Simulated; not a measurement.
# LiCaCl3 (model cell, started as cubic perovskite with Ca in the octahedra): following an unstable mode

Aim: this structure of LiCaCl3 (model cell, started as cubic perovskite with Ca in the octahedra) is to be tested for unstable modes, and one is followed downhill.

Calculated with an electronic-structure code; DFT PBEsol, scalar-relativistic, plane waves, PAW; PAW set soft_1.

The structure was built from a prototype and need not be the compound's stable phase.

## 1. The starting structure

The structure is cubic, space group Pm-3m (No. 221). The conventional cell has a = 5.267 Å, b = 5.267 Å, c = 5.267 Å, α = 90.00°, β = 90.00°, γ = 90.00°. Li has 12 Cl at 3.72 Å nearest. Nearest to Ca lie 6 Cl at 2.63 Å. Cl has 2 Ca at 2.63 Å nearest. Farther neighbours and most contacts between anions are not listed.

Structure file:

```cif
data_structure
_symmetry_space_group_name_H-M 'P 1'
_symmetry_Int_Tables_number 1
_cell_length_a 5.2669
_cell_length_b 5.2669
_cell_length_c 5.2669
_cell_angle_alpha 90.000
_cell_angle_beta 90.000
_cell_angle_gamma 90.000
_cell_volume 146.11
loop_
_atom_site_label
_atom_site_type_symbol
_atom_site_fract_x
_atom_site_fract_y
_atom_site_fract_z
_atom_site_occupancy
Li1 Li 0.00000 0.00000 0.00000 1
Ca2 Ca 0.50000 0.50000 0.50000 1
Cl3 Cl 0.50000 0.50000 0.00000 1
Cl4 Cl 0.50000 0.00000 0.50000 1
Cl5 Cl 0.00000 0.50000 0.50000 1
```

## 2. Phonons on a q mesh

The cell comes from relaxations at this level that are not shown. Stability and thermal properties need the whole zone. Linear response on a 2×2×2 q mesh gives force constants as far as a supercell of that size would, and the tensors from the zone-centre run are typed in so that the long-range dipole term is interpolated apart.

input.yaml

```yaml
crystal:
  lattice:
    - [5.2669287819, 0.0, 0.0]
    - [0.0, 5.2669287819, 0.0]
    - [0.0, 0.0, 5.2669287819]
  atoms:
    - { symbol: Li, position: [0.0, 0.0, 0.0] }
    - { symbol: Ca, position: [0.5, 0.5, 0.5] }
    - { symbol: Cl, position: [0.5, 0.5, 0.0] }
    - { symbol: Cl, position: [0.5, 0.0, 0.5] }
    - { symbol: Cl, position: [0.0, 0.5, 0.5] }
kpoints:
  mp_grid: { grid: [4, 4, 4] }
hamiltonian:
  xc: pbesol
  pseudopotentials: { kind: paw, paw: { folder: soft_1 }, xc_functional: pbe }
scf:
  occupations: { method: fixed }
output:
  eigenvalues: true
phonons:
  method: dfpt
  qmesh: [2, 2, 2]
  temperatures: { t_max: 1000, t_step: 50 }
  qpath:
    path:
      - [[0.0, 0.0, 0.0], [0.0, 0.5, 0.0], [0.5, 0.5, 0.0], [0.0, 0.0, 0.0], [0.5, 0.5, 0.5], [0.0, 0.5, 0.0]]
      - [[0.5, 0.5, 0.5], [0.5, 0.5, 0.0]]
    npoints: 10
  non_analytic_term:
    high_frequency_dielectric_tensor: [[2.6363, 0.0, 0.0], [0.0, 2.6363, 0.0], [0.0, 0.0, 2.6363]]
    born_effective_charges:
      - { species: Li, tensor: [[1.3468, 0.0, 0.0], [0.0, 1.3468, 0.0], [0.0, 0.0, 1.3468]] }
      - { species: Ca, tensor: [[2.3743, 0.0, 0.0], [0.0, 2.3743, 0.0], [0.0, 0.0, 2.3743]] }
      - { species: Cl, tensor: [[-0.8776, 0.0, 0.0], [0.0, -0.8776, 0.0], [0.0, 0.0, -1.9659]] }
      - { species: Cl, tensor: [[-0.8776, 0.0, 0.0], [0.0, -1.9659, 0.0], [0.0, 0.0, -0.8776]] }
      - { species: Cl, tensor: [[-1.9659, 0.0, 0.0], [0.0, -0.8776, 0.0], [0.0, 0.0, -0.8776]] }
    source: "zone-centre run at this cell"
```

Run with:

```console
$ dft run input.yaml --threads 4 --pin off --max-ram 16384MiB --backend cpu --events-out ev --progress --plain --runs-dir out
```

Numbers of over 12 decimals in the logs are rounded to 6 here.

Log:

```text
Engine: dft, aarch64-unknown-linux-gnu
Pseudopotentials: kind: paw
Pseudopotential: Li, paw, valence charge 3, recommended cutoff 420 eV (normal), soft_1/Li.paw
Pseudopotential: Ca, paw, valence charge 10, recommended cutoff 420 eV (normal), soft_1/Ca.paw
Pseudopotential: Cl, paw, valence charge 7, recommended cutoff 420 eV (normal), soft_1/Cl.paw
Functional definition: PBEsol
  exchange = pbesol_x
  correlation = pbesol_c
Crystal: 5 atoms, lattice volume = 146.107 Å³
Basis set: ecut = 420 eV, 2897 PW (Γ), exchange–correlation on 72×72×72 points (8 copies of the dense FFT grid, shifted against one another)
Bands: 22, of which v1, the nominal top of the filled ones, is band 17 counted from 1 (16 counted from 0)
Symmetry: 48 space group operations
k-points: 10 of 64
Non-local potential: Li, projectors of the file, l = 0: 3, l = 1: 2, l = 2: 1
Non-local potential: Ca, projectors of the file, l = 0: 3, l = 1: 2, l = 2: 2
Non-local potential: Cl, projectors of the file, l = 0: 2, l = 1: 2, l = 2: 1
PAW form: soft (Blöchl's): semilocal exchange-correlation on the pseudo side does not see the compensation charge
PAW frozen core: Ca, regenerated for the run's functional, and the local potential with it (the file was generated under x = pbe(κ = 0.804, μ = 0.219515), c = pbe(β = 0.066725))
PAW frozen core: Cl, regenerated for the run's functional, and the local potential with it (the file was generated under x = pbe(κ = 0.804, μ = 0.219515), c = pbe(β = 0.066725))
PAW one-centre angular grid: Li, 110 points (default); XC on 64 Gauss nodes
PAW one-centre angular grid: Ca, 110 points (default); XC on 64 Gauss nodes
PAW one-centre angular grid: Cl, 110 points (default); XC on 64 Gauss nodes
Initial density: superposition of atomic densities (chi_scale 0.1, normalization cell), built separately for each of the 2 bonded fragments (scf.initial_density.interfragment_charge_transfer: auto; true builds it for the cell as a whole; a typed value also counts as a typed key of the start: scf.initial_density.chi_scale says what that changes, if anything)
Initial wavefunctions: pseudopotential atomic-orbital guess
Functional: x = pbesol(κ = 0.804, μ = 0.123457), c = pbesol(β = 0.046)
SCF iter   1: F=—  HF=-5191.874537 eV  |F-HF|=—  |Δ(HF+E_count)|=         —  Δρ=4.99e-2  dr2=9.18e0  ethr=3.10e-3  ⟨swp⟩=6.1  Hψ=1124  notcnv=0  defer=22
preconditioner: auto → Resta (q_TF=auto, 2.140 Å⁻¹)  ε∞=4.4  [insulator: Δε(μ)=2.151 eV  Ē_g=8.133 eV  n_scr=26 (ndim 8)  ℏωp=15.0 eV  f_vac=0.000  ε∞_Penn≈4.4]
SCF iter   2: F=—  HF=-5189.181412 eV  |F-HF|=—  |Δ(HF+E_count)|=    2.69e0  Δρ=1.62e-2  dr2=1.59e0  ethr=3.10e-3  ⟨swp⟩=4.8  Hψ=648  notcnv=0  defer=18
SCF iter   3: F=—  HF=-5188.631300 eV  |F-HF|=—  |Δ(HF+E_count)|=   5.50e-1  Δρ=7.89e-3  dr2=4.20e-1  ethr=3.10e-3  ⟨swp⟩=3.6  Hψ=434  notcnv=0  defer=20
SCF iter   4: F=—  HF=-5188.477340 eV  |F-HF|=—  |Δ(HF+E_count)|=   1.54e-1  Δρ=2.06e-3  dr2=2.22e-2  ethr=1.24e-3  ⟨swp⟩=4.0  Hψ=456  notcnv=0  defer=21
SCF iter   5: F=—  HF=-5188.481002 eV  |F-HF|=—  |Δ(HF+E_count)|=   3.66e-3  Δρ=7.99e-4  dr2=1.96e-3  ethr=6.52e-5  ⟨swp⟩=3.7  Hψ=427  notcnv=0  defer=27
SCF iter   6: F=—  HF=-5188.482094 eV  |F-HF|=—  |Δ(HF+E_count)|=   1.09e-3  Δρ=1.61e-4  dr2=5.57e-5  ethr=5.76e-6  ⟨swp⟩=4.4  Hψ=421  notcnv=0  defer=30
SCF iter   7: F=—  HF=-5188.482162 eV  |F-HF|=—  |Δ(HF+E_count)|=   6.74e-5  Δρ=3.10e-5  dr2=2.91e-6  ethr=1.64e-7  ⟨swp⟩=2.1  Hψ=362  notcnv=0  defer=26
SCF iter   8: F=—  HF=-5188.482160 eV  |F-HF|=—  |Δ(HF+E_count)|=   1.38e-6  Δρ=7.20e-6  dr2=1.21e-7  ethr=8.56e-9  ⟨swp⟩=2.1  Hψ=386  notcnv=0  defer=23
SCF iter   9: F=—  HF=-5188.482160 eV  |F-HF|=—  |Δ(HF+E_count)|=   2.84e-7  Δρ=1.63e-6  dr2=6.12e-9  ethr=3.56e-10  ⟨swp⟩=2.2  Hψ=353  notcnv=0  defer=23
SCF iter  10: F=—  HF=-5188.482160 eV  |F-HF|=—  |Δ(HF+E_count)|=   1.59e-8  Δρ=4.06e-7  dr2=2.63e-10  ethr=1.80e-11  ⟨swp⟩=2.0  Hψ=367  notcnv=0  defer=23
SCF iter  11: F=—  HF=-5188.482160 eV  |F-HF|=—  |Δ(HF+E_count)|=   1.13e-9  Δρ=1.00e-7  dr2=1.45e-11  ethr=1.00e-12  ⟨swp⟩=2.1  Hψ=319  notcnv=0  defer=23
SCF iter  12: F=-5188.482160 eV  HF=-5188.482160 eV  |F-HF|=3.64e-12  |Δ(HF+E_count)|=  2.55e-11  Δρ=2.25e-8  dr2=9.04e-13  ethr=1.00e-12  ⟨swp⟩=15.7  Hψ=1720  notcnv=0
SCF 1 converged in 12 iterations: F = -5188.482160 eV  dr2 = 9.04e-13
  greatest PAW one-centre occupation: 0.999 electrons in one spin orbital (limit 2), on the Li atom at site 0 (counted from 0), in its partial waves of l = 0
NSCF: frozen V_eff on 10 k-points
NSCF: frozen V_eff on 27 k-points
DFPT response loops at q = (0, 0, 0) (fractional): preconditioner auto → none (the input reference at scf.mixing.eps_inf says where Resta's filter doesn't serve); β = 0.50; Broyden in place of MSR1
NSCF: frozen V_eff on 54 k-points
DFPT response loops at q = (0, 0, -0.5) (fractional): mixed as the last ones told, above
NSCF: frozen V_eff on 54 k-points
DFPT response loops at q = (0, -0.5, -0.5) (fractional): mixed as the last ones told, above
NSCF: frozen V_eff on 54 k-points
DFPT response loops at q = (-0.5, -0.5, -0.5) (fractional): mixed as the last ones told, above
SCF converged after 12 iterations
Free energy (F): -5188.482160 eV
Harris-Foulkes:  -5188.482160 eV  (|F-HF|=3.64e-12)
Internal energy: -5188.482160 eV  (E = F + TS)
E sigma→0 (E₀):  -5188.482160 eV
Fermi energy:    0.561176 eV
--- Per-component energies (eV) ---
  E_band       = -358.077582
  E_kinetic    = 728.172877
  E_local      = -2141.323531  (includes V_loc(G=0)·N_el)
  E_nonlocal   = 166.028241
  E_hartree    = 752.998425
  E_xc         = -455.164283
  E_vxc        = -518.281117  (∫ρ·V_xc dr)
  E_paw        = -2791.342210  (= ΣΔE_a)
  E_vpaw       = -98.671467  (= ΣTr[D̂ρ^β])
  E_aug_tail   = 0.000570  (compensation charges beyond the density's cutoff)
  E_ewald      = -1448.206341
  E_core_change = 0.354091  (= ΣΔE_core)
  E_smearing   = -0.000000  (= −TS)
  E_closure    = 0.000000  (closes the sum)
  Σ components = -5188.482160   (vs F -5188.482160, Δ=0.00e0)
--- Band table (eV; the first three rows and the last of 10) ---
  k-point 0: bands = [... 13 lower, -0.0198, 0.2452, 0.2452, 0.2452, 4.2989, 6.1993, 6.1993, 6.1993, ... 1 higher]
  k-point 1: bands = [... 13 lower, -0.1766, -0.0913, 0.1843, 0.1843, 4.8425, 6.2515, 6.6854, 6.6854, ... 1 higher]
  k-point 2: bands = [... 13 lower, -0.4351, -0.1600, 0.1688, 0.1688, 5.8938, 6.1255, 6.3063, 7.1887, ... 1 higher]
  k-point 9: bands = [... 13 lower, -0.9588, 0.5612, 0.5612, 0.5612, 5.2637, 8.2524, 8.2524, 8.2524, ... 1 higher]
--- Phonons (Γ-DFPT): 4 representative perturbations + reference (Σ response iterations 12) ---
  ASR residual: 1.294e-4 → 0.000e0 eV/Å²; symmetrization residual: 6.354e-7 eV/Å²
  ASR residual per site (eV/Å²): 3.76e-5 1.29e-4 6.64e-5 6.64e-5 6.64e-5
  Γ frequencies (cm⁻¹): -180.68 -180.68 -180.68 -42.12 -42.12 -42.12 0.00 0.00 0.00 105.76 105.76 105.76 301.03 301.03 301.03
--- Phonons (arbitrary-q DFPT): 4 irreducible q on the 2×2×2 mesh ---
  q = [0.0000, 0.0000, 0.0000] (star 1, of the zone-centre solve; hermiticity 1.71e-7, symmetrization 5.17e-13): -180.68 -180.68 -180.68 -42.12 -42.12 -42.12 -0.00 0.00 0.00 105.76 105.76 105.76 301.03 301.03 301.03
  q = [0.0000, 0.0000, -0.5000] (star 3, 9 solved perturbations in 216 linear systems a pass and spin channel, the states on 27 of 64 k-point pairs; hermiticity 6.91e-7, symmetrization 3.47e-7): -171.21 -171.21 -43.30 -43.30 -31.59 60.19 60.19 75.79 86.21 88.02 88.02 248.75 286.28 300.70 300.70
  q = [0.0000, -0.5000, -0.5000] (star 3, 9 solved perturbations in 216 linear systems a pass and spin channel, the states on 27 of 64 k-point pairs; hermiticity 2.88e-7, symmetrization 1.44e-7): -160.48 -160.48 -157.95 -86.29 25.41 25.41 83.64 91.90 91.90 99.74 240.21 254.55 254.55 286.53 300.42
  q = [-0.5000, -0.5000, -0.5000] (star 1, 4 solved perturbations in 81 linear systems a pass and spin channel, the states on 27 of 64 k-point pairs; hermiticity 4.52e-8, symmetrization 1.79e-8): -178.27 -178.27 -178.27 -86.48 -86.48 -86.48 123.54 123.54 123.54 239.64 239.64 244.61 244.61 244.61 294.84
  sum rule: each row above includes the acoustic sum rule's correction from the zone centre's row sums; it moved no ω² by more than (1.21 cm⁻¹)²
  mesh force constants: q→R imaginary residual 3.84e-18; ASR residual 1.294e-4 → 0.000e0 eV/Å²; symmetrization residual 3.553e-15 eV/Å²
  interpolated dispersion: 63 rows × 15 modes
  density of states and harmonic sums: on the 12×12×12 q-mesh, interpolated from the force constants of a 2×2×2 supercell (with the dipole–dipole term of supplied tensors)
  largest difference from the sums on the solved wave vectors: F 8.73e-2 eV, S 1.07e-4 and C_V 3.65e-5 eV/K
  zero-point energy: 0.103071 eV/cell   skipped modes (ω ≤ 0): 464, of them read as no rigid motion or as one in doubt: 461 (5.477e0 modes/cell left out, lowest -180.68 cm⁻¹)   left out of the sums: 3.65e-1 of the cell's modes: C_V's classical limit lies that fraction below 3 k_B per atom; for a crystal, a wire or a layer, F and S can be off by more, and a phonons.interpolated_qmesh denser along its periods is the remedy for the sampling
```

It took 53 s on 4 threads of Arm Neoverse V1, shared host; peak memory 0.64 GiB; 3.4 min of CPU time.

A gap read on the k-mesh alone can miss the band edges.

This step gave:

```
gap on the k-mesh                                       : 3.738 eV
volume per atom                                         : 29.22 Å³
sum-rule residual before enforcement                    : 1.29e-4 eV/Å²
lowest frequency on the path                            : -180.7 cm⁻¹
point group                                             : m-3m
highest frequency on the path or at a solved wavevector : 360.8 cm⁻¹
highest optical mode at the zone centre (no LO-TO term) : 301.0 cm⁻¹
lowest optical zone-centre mode                         : -180.7 cm⁻¹
lowest mode on the q mesh (acoustic modes at Γ apart)   : -180.7 cm⁻¹
```

Frequencies (cm⁻¹) solved at each irreducible wavevector; negative means imaginary. Frequencies by wavevector, by row:

```
q in reciprocal lattice units  star  mode 1  mode 2  mode 3  mode 4  mode 13  mode 14  mode 15
                        0 0 0     1  -180.7  -180.7  -180.7   -42.1      301      301      301
                     0 0 -0.5     3  -171.2  -171.2   -43.3   -43.3    286.3    300.7    300.7
                  0 -0.5 -0.5     3  -160.5  -160.5  -157.9   -86.3    254.6    286.5    300.4
               -0.5 -0.5 -0.5     1  -178.3  -178.3  -178.3   -86.5    244.6    244.6    294.8
```

Interpolated from a 2×2×2 q mesh, with the LO-TO term (at Γ the limit along the path; where Γ stands inside the path, tables give the limit on arrival). The phonon branches at the labelled points (cm⁻¹):

```
    point  branch 1  branch 2  branch 3  branch 4  branch 12  branch 13  branch 14  branch 15
        Γ      -181      -181       -60       -42        116        301        301        361
  halfway      -176      -176       -40       -40        166        301        301        338
        X      -171      -171       -43       -43        249        286        301        301
  halfway      -166      -165      -119       -68        252        261        301        310
        M      -160      -160      -158       -86        255        255        286        300
  halfway      -171      -164      -105       -60        170        284        301        335
        Γ      -181      -181       -60       -42        116        301        301        361
  halfway      -168      -168      -123       -65        175        284        284        333
        R      -178      -178      -178       -86        245        245        245        295
  halfway      -172      -162      -145       -73        250        256        285        316
        X      -171      -171       -43       -43        249        286        301        301
jump to R      -178      -178      -178       -86        245        245        245        295
  halfway      -169      -169      -169       -86        249        249        269        306
        M      -160      -160      -158       -86        255        255        286        300
```

Symmetry leaves 4 wavevectors to solve. The lowest mode among them, the acoustic zeros apart, lies at Γ and is imaginary, 180.7i cm⁻¹, so the energy falls along it.

## 3. The mode frozen in, largest atomic shift 0 Å

The mode followed lies at Γ with frequency 180.7i cm⁻¹ and is 3-fold degenerate, the softest among the wavevectors solved. At small amplitude the distorted cell has space group no. 160 by a symmetry search on the positions. The undistorted cell that holds it gives the zero of energy on the same k mesh.

input.yaml, the sections that differ from step 2:

```yaml
scf:
  occupations: { method: gaussian, width: 0.02 }
output:
  forces: true
  stress: true
  eigenvalues: true
# crystal, kpoints, hamiltonian: as in step 2
# phonons: removed
```

Log:

```text
[...]
Crystal: 5 atoms, lattice volume = 146.107 Å³
Basis set: ecut = 420 eV, 2897 PW (Γ), exchange–correlation on 72×72×72 points (8 copies of the dense FFT grid, shifted against one another)
Bands: 22, of which v1, the nominal top of the filled ones, is band 17 counted from 1 (16 counted from 0)
Symmetry: 48 space group operations
[...]
k-points: 10 of 64
[...]
P = ⅓ Tr σ = -0.0055 GPa (-0.055 kbar)
--- Band table (eV; the first three rows and the last of 10) ---
  k-point 0: bands = [... 13 lower, -0.0198, 0.2452, 0.2452, 0.2452, 4.2989, 6.1993, 6.1993, 6.1993]
  k-point 1: bands = [... 13 lower, -0.1766, -0.0912, 0.1843, 0.1843, 4.8426, 6.2515, 6.6854, 6.6854]
  k-point 2: bands = [... 13 lower, -0.4351, -0.1600, 0.1688, 0.1688, 5.8939, 6.1256, 6.3063, 7.1887]
  k-point 9: bands = [... 13 lower, -0.9587, 0.5612, 0.5612, 0.5612, 5.2638, 8.2525, 8.2525, 8.2525]
[key lines of the parts left out:]
SCF converged after 9 iterations
Free energy (F): -5188.482160 eV
Fermi energy:    2.430131 eV
```

Elapsed: 0.87 s, on 4 threads; peak memory 0.37 GiB.

This step gave:

| Quantity | Value |
| --- | --- |
| pressure | -0.005524 GPa |
| energy from the undistorted cell | 0 meV/atom |

At this level the gap is 3.74 eV on the k-mesh of the self-consistent run, which can miss the band edges.

## 4. The mode frozen in, largest atomic shift 0.6 Å

The atoms are moved along the unstable eigenvector, the largest shift by 0.6 Å, with the cell fixed.

input.yaml, the sections that differ from step 3:

```yaml
crystal:
  lattice:
    - [5.2669287819, 0.0, 0.0]
    - [0.0, 5.2669287819, 0.0]
    - [0.0, 0.0, 5.2669287819]
  atoms:
    - { symbol: Li, position: [0.065770808, -0.065770808, -0.065770808] }
    - { symbol: Ca, position: [0.5011617764, 0.4988382236, 0.4988382236] }
    - { symbol: Cl, position: [0.4927220277, 0.5072779723, -0.0003666333] }
    - { symbol: Cl, position: [0.4927220277, -0.0003666333, 0.5072779723] }
    - { symbol: Cl, position: [0.0003666333, 0.5072779723, 0.5072779723] }
# kpoints, hamiltonian, scf, output: as in step 3
```

Log:

```text
[...]
Crystal: 5 atoms, lattice volume = 146.107 Å³
Basis set: ecut = 420 eV, 2897 PW (Γ), exchange–correlation on 72×72×72 points (8 copies of the dense FFT grid, shifted against one another)
Bands: 22, of which v1, the nominal top of the filled ones, is band 17 counted from 1 (16 counted from 0)
Symmetry: 6 space group operations
[...]
k-points: 13 of 64 (time reversal used)
[...]
P = ⅓ Tr σ = 0.0195 GPa (0.195 kbar)
--- Band table (eV; the first three rows and the last of 13) ---
  k-point 0: bands = [... 13 lower, -0.0685, 0.1485, 0.1777, 0.1777, 4.4641, 6.0742, 6.1434, 6.1434]
  k-point 1: bands = [... 13 lower, -0.2385, -0.1697, 0.1055, 0.1073, 5.0006, 6.1728, 6.5981, 6.6329]
  k-point 2: bands = [... 13 lower, -0.4728, -0.2476, 0.0877, 0.0881, 6.0387, 6.2180, 6.2901, 7.1699]
  k-point 12: bands = [... 13 lower, -1.0317, 0.4652, 0.4652, 0.5110, 5.4720, 8.1149, 8.2520, 8.2520]
[key lines of the parts left out:]
SCF converged after 9 iterations
Free energy (F): -5188.647614 eV
Fermi energy:    2.487533 eV
```

Wall time 1.6 s (4 threads); peak memory 0.35 GiB.

Numbers from this step:

```
pressure                         : 0.01946 GPa
gap on the k-mesh                : 3.953 eV
energy from the undistorted cell : -33.09 meV/atom
```

The energy, extrapolated to zero smearing, is -33.09 meV/atom against the undistorted cell.

The run ends at a pressure of 0.02 GPa, with forces up to 0.47 eV/Å.

## 5. Energy along the mode, all amplitudes (two of the runs are shown above)

An imaginary frequency means negative curvature, so the energy should fall and then rise again as anharmonic terms take over.

This step gave:

| Item | Value |
| --- | --- |
| depth at the lowest point sampled | 33.09 meV/atom |
| largest atomic shift at that point | 0.6 Å |

Energy from the parent against largest atomic shift:

```
largest atomic shift (Å)  energy from the parent (meV/atom)
                   0.000                                  0
                   0.040                              -0.15
                   0.080                             -0.601
                   0.140                              -1.84
                   0.220                              -4.54
                   0.320                              -9.57
                   0.450                              -18.8
                   0.600                              -33.1
```

Displacement at unit largest shift by atom:

```
atom   x (Å)   y (Å)   z (Å)   size
 Li1   0.577  -0.577  -0.577  0.999
 Ca2   0.010  -0.010  -0.010  0.017
 Cl3  -0.064   0.064  -0.003  0.091
 Cl4  -0.064  -0.003   0.064  0.091
 Cl5   0.003   0.064   0.064  0.091
```

The lowest of the steps tried is the last one, at 0.6 Å, 33.1 meV/atom below the parent; the bottom of the well need not coincide with a step.

(Part 1 of 3 ends here.)

[Logs are printed without paths, hosts, clocks, repeated set-up lines and the standing remarks that a program may print on its own settings, such as how far it seeks lower states.]

[Hosts, paths, dates, database ids (printed as entryN), source tags and the programs' standing remarks are cut or masked in the printed files.]
